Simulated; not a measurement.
# Ag(100) / 4 layers Al(100) / Ag(100): conductance against the length of the lead, part 2 of 2

A convergence study of Ag(100) / 4 layers Al(100) / Ag(100) over the length of the lead.

unnamed code; plane-wave DFT, PBE, PAW files; ballistic transport by layer matching (Landauer), zero bias.

So far, transmission per spin nearest the Fermi level: step 3 (rung 3) 0.526. Also lead conductance per cell (G₀): step 3 0.926.

## Step 4: Rung 4 (continued)

Per spin. Table of transmission, zone mean by energy, zero at the Fermi level:

```
energy (eV)  transmission, zone mean
     -0.270                    0.525
     -0.234                    0.542
     -0.198                    0.543
     -0.162                    0.545
     -0.126                    0.550
     -0.090                    0.550
     -0.054                    0.547
     -0.018                    0.527
      0.018                    0.530
      0.054                    0.533
      0.090                    0.522
      0.126                    0.500
      0.162                    0.507
      0.198                    0.510
      0.234                    0.514
      0.270                    0.530
```

The conductance of the junction is 4.9e14 S/m², 0.28 % over the 4.9e14 S/m² of the last finished run, within the error estimates, leads' steps apart, of 13 and 13 %.

## Step 5: Rung 5

This rung of a ladder sets the length of the lead to 16 layers.

System of this step: Ag(100) / 4 layers Al(100) / Ag(100). The cell holds 20 atoms: 16 Ag and 4 Al. Its edges and angles: a = 2.889 Å, b = 2.889 Å, c = 40.635 Å, α = 90.0°, β = 90.0°, γ = 90.0°. It derives from Ag and Al. Regions: lead, 16 atoms (16 Ag); films, 4 atoms (4 Al). The structure is stacked along c, and the current runs across the ab planes.

input.yaml reads:

```yaml
crystal:
  lattice:
    - [2.8893797293, 0.0, 0.0]
    - [0.0, 2.8893797293, 0.0]
    - [0.0, 0.0, 40.6347593592]
  atoms:
    - { symbol: Ag, position: [0.0, 0.0, 0.0251398068] }
    - { symbol: Ag, position: [0.5, 0.5, 0.0754194204] }
    - { symbol: Ag, position: [0.0, 0.0, 0.125699034] }
    - { symbol: Ag, position: [0.5, 0.5, 0.1759786477] }
    - { symbol: Ag, position: [0.0, 0.0, 0.2262582613] }
    - { symbol: Ag, position: [0.5, 0.5, 0.2765378749] }
    - { symbol: Ag, position: [0.0, 0.0, 0.3268174885] }
    - { symbol: Ag, position: [0.5, 0.5, 0.3770971021] }
    - { symbol: Al, position: [0.0, 0.0, 0.4266776817] }
    - { symbol: Al, position: [0.5, 0.5, 0.4755592272] }
    - { symbol: Al, position: [0.0, 0.0, 0.5244407728] }
    - { symbol: Al, position: [0.5, 0.5, 0.5733223183] }
    - { symbol: Ag, position: [0.0, 0.0, 0.6229028979] }
    - { symbol: Ag, position: [0.5, 0.5, 0.6731825115] }
    - { symbol: Ag, position: [0.0, 0.0, 0.7234621251] }
    - { symbol: Ag, position: [0.5, 0.5, 0.7737417387] }
    - { symbol: Ag, position: [0.0, 0.0, 0.8240213523] }
    - { symbol: Ag, position: [0.5, 0.5, 0.874300966] }
    - { symbol: Ag, position: [0.0, 0.0, 0.9245805796] }
    - { symbol: Ag, position: [0.5, 0.5, 0.9748601932] }
kpoints:
  mp_grid: { grid: [11, 11, 1] }
hamiltonian:
  xc: pbe
scf:
  occupations: { method: fermi_dirac, width: 0.1 }
output:
  transmission:
    leads: [[0, 1]]
    kmesh: [16, 16]
    e_range: [-0.27, 0.27]
    de: 0.036
```

The run is started by

```sh
$ dft run input.yaml --threads 4 --pin off --max-ram 8192MiB --backend cpu --events-out ev --progress --plain --runs-dir out
```

Numbers of over 12 decimals in the logs are rounded to 6 here.

What it wrote:

```text
[...]
Crystal: 20 atoms, lattice volume = 339.240 Å³
Basis set: ecut = 420 eV, 6611 PW (Γ)
Bands: 190, of which v1, the nominal top of the filled ones, is band 158 counted from 1 (157 counted from 0)
Symmetry: 16 space group operations
[...]
k-points: 21 of 121
[...]
--- Transmission ---
  basis      : 69 plane waves across, 51 finite elements along
  points     : 45, standing for a mesh of 16 x 16
[...]
filled         : 81.4 meV over the level at which it is neutral
    channels       : 9.257812e-1 a spin
[...]
slowest decay  : 0.1360 /Å at (0.5000, 0.2500)
  junction   : crystal 0 to crystal 0, 0.70 to 39.29 Å
    transmission   : 5.317061e-1 a spin
[...]
resistance     : 8.6120e-4 Ω µm² beyond half of each lead's own
[key lines of the parts left out:]
SCF converged after 10 iterations
Free energy (F): -123598.914568 eV
Fermi energy:    15.621622 eV
```

Run time: 54 s. Hardware: 4 threads of Arm Neoverse V1, shared host; peak memory 1.8 GiB.

This step gave:

```yaml
free_energy: -123598.9146 eV
energy_at_zero_smearing: -123598.8130 eV
fermi_energy: 15.62 eV
step_of_the_lead_s_potential: 4.1 meV
estimated_errors_of_the_lead_s_conductance: 0, 8.6, 0.1 % (band edges, k-mesh, distance from neutral)
lead_conductance_per_cell: 0.9259 G₀
junction_conductance_per_cell: 0.5321 G₀
estimated_errors_of_the_junction_s_conductance: 0.4, 0, 13.1, 0.9, 2.7 % (energy step, band edges, k-mesh, leads' steps, distance from neutral)
area_resistance_that_the_stack_adds_contact_term_taken_off_spin_by_spin: 0.8612 fΩ m²
```

Per spin. Transmission, zone mean against energy, zero at the Fermi level:

```csv
energy (eV),"transmission, zone mean"
-0.270,0.520
-0.234,0.543
-0.198,0.543
-0.162,0.552
-0.126,0.552
-0.090,0.552
-0.054,0.545
-0.018,0.526
0.018,0.532
0.054,0.533
0.090,0.519
0.126,0.500
0.162,0.509
0.198,0.510
0.234,0.508
0.270,0.532
```

The conductance of the junction is 4.9e14 S/m², 0.018 % under the 4.9e14 S/m² of the last finished run, within the error estimates, leads' steps apart, of 13 and 13 %.

## Step 6: Cost and result by level

Times are for 4 threads of Arm Neoverse V1, shared host. The runs compared:

| no. | rung (layers) | conductance of the junction (S/m²) | area resistance that the stack adds (contact term taken off, spin by spin) (fΩ m²) | time | memory (GiB) |
| --- | --- | --- | --- | --- | --- |
| 1 | 8 | 4.93e14 | 0.8667 | 28 s | 0.81 |
| 2 | 12 | 4.94e14 | 0.8607 | 37 s | 1.2 |
| 3 | 16 | 4.94e14 | 0.8612 | 54 s | 1.8 |

The runs together. The transmission, zone mean by energy, zero at the Fermi level:

```
energy (eV)      8     12     16
     -0.270  0.543  0.525  0.520
     -0.234  0.542  0.542  0.543
     -0.198  0.543  0.543  0.543
     -0.162  0.554  0.545  0.552
     -0.126  0.552  0.550  0.552
     -0.090  0.551  0.550  0.552
     -0.054  0.537  0.547  0.545
     -0.018  0.526  0.527  0.526
      0.018  0.532  0.530  0.532
      0.054  0.531  0.533  0.533
      0.090  0.512  0.522  0.519
      0.126  0.500  0.500  0.500
      0.162  0.509  0.507  0.509
      0.198  0.510  0.510  0.510
      0.234  0.527  0.514  0.508
      0.270  0.538  0.530  0.532
```

## Step 7: Results

```json
{"conductance, length of the lead 8": "0.4925×10¹⁵ S/m²", "conductance, length of the lead 12": "0.4939×10¹⁵ S/m²", "conductance, length of the lead 16": "0.4938×10¹⁵ S/m²"}
```

Over the ladder the conductance spans 0.28 %. Distance from the last rung (16, 54 s): 6: 0.063 % in 26 s; 8: 0.26 % in 28 s; 12: 0.018 % in 37 s. From 6 on, every rung lies within 2 % of the last, at 47 % of its time. That rung is coarser than advised, so other results of it aren't to be trusted. The area resistance, a difference of two terms and so more sensitive, spans 0.861 to 0.867 fΩ m² over the rungs at advised settings. The last rung is a reference, not a proven limit, and errors from the settings that all rungs share don't show in this ladder. Among the rungs at advised settings, the program's error estimate for the conductance, leads' steps apart, is near 13 %. Al(100) is stretched by 0.94 % in plane to fit Ag(100), at its own atomic volume.

[Logs are printed without paths, hosts, clocks, repeated set-up lines and the standing remarks that a program may print on its own settings, such as how far it seeks lower states.]

[Hosts, paths, dates, database ids (printed as entryN), source tags and the programs' standing remarks are cut or masked in the printed files.]
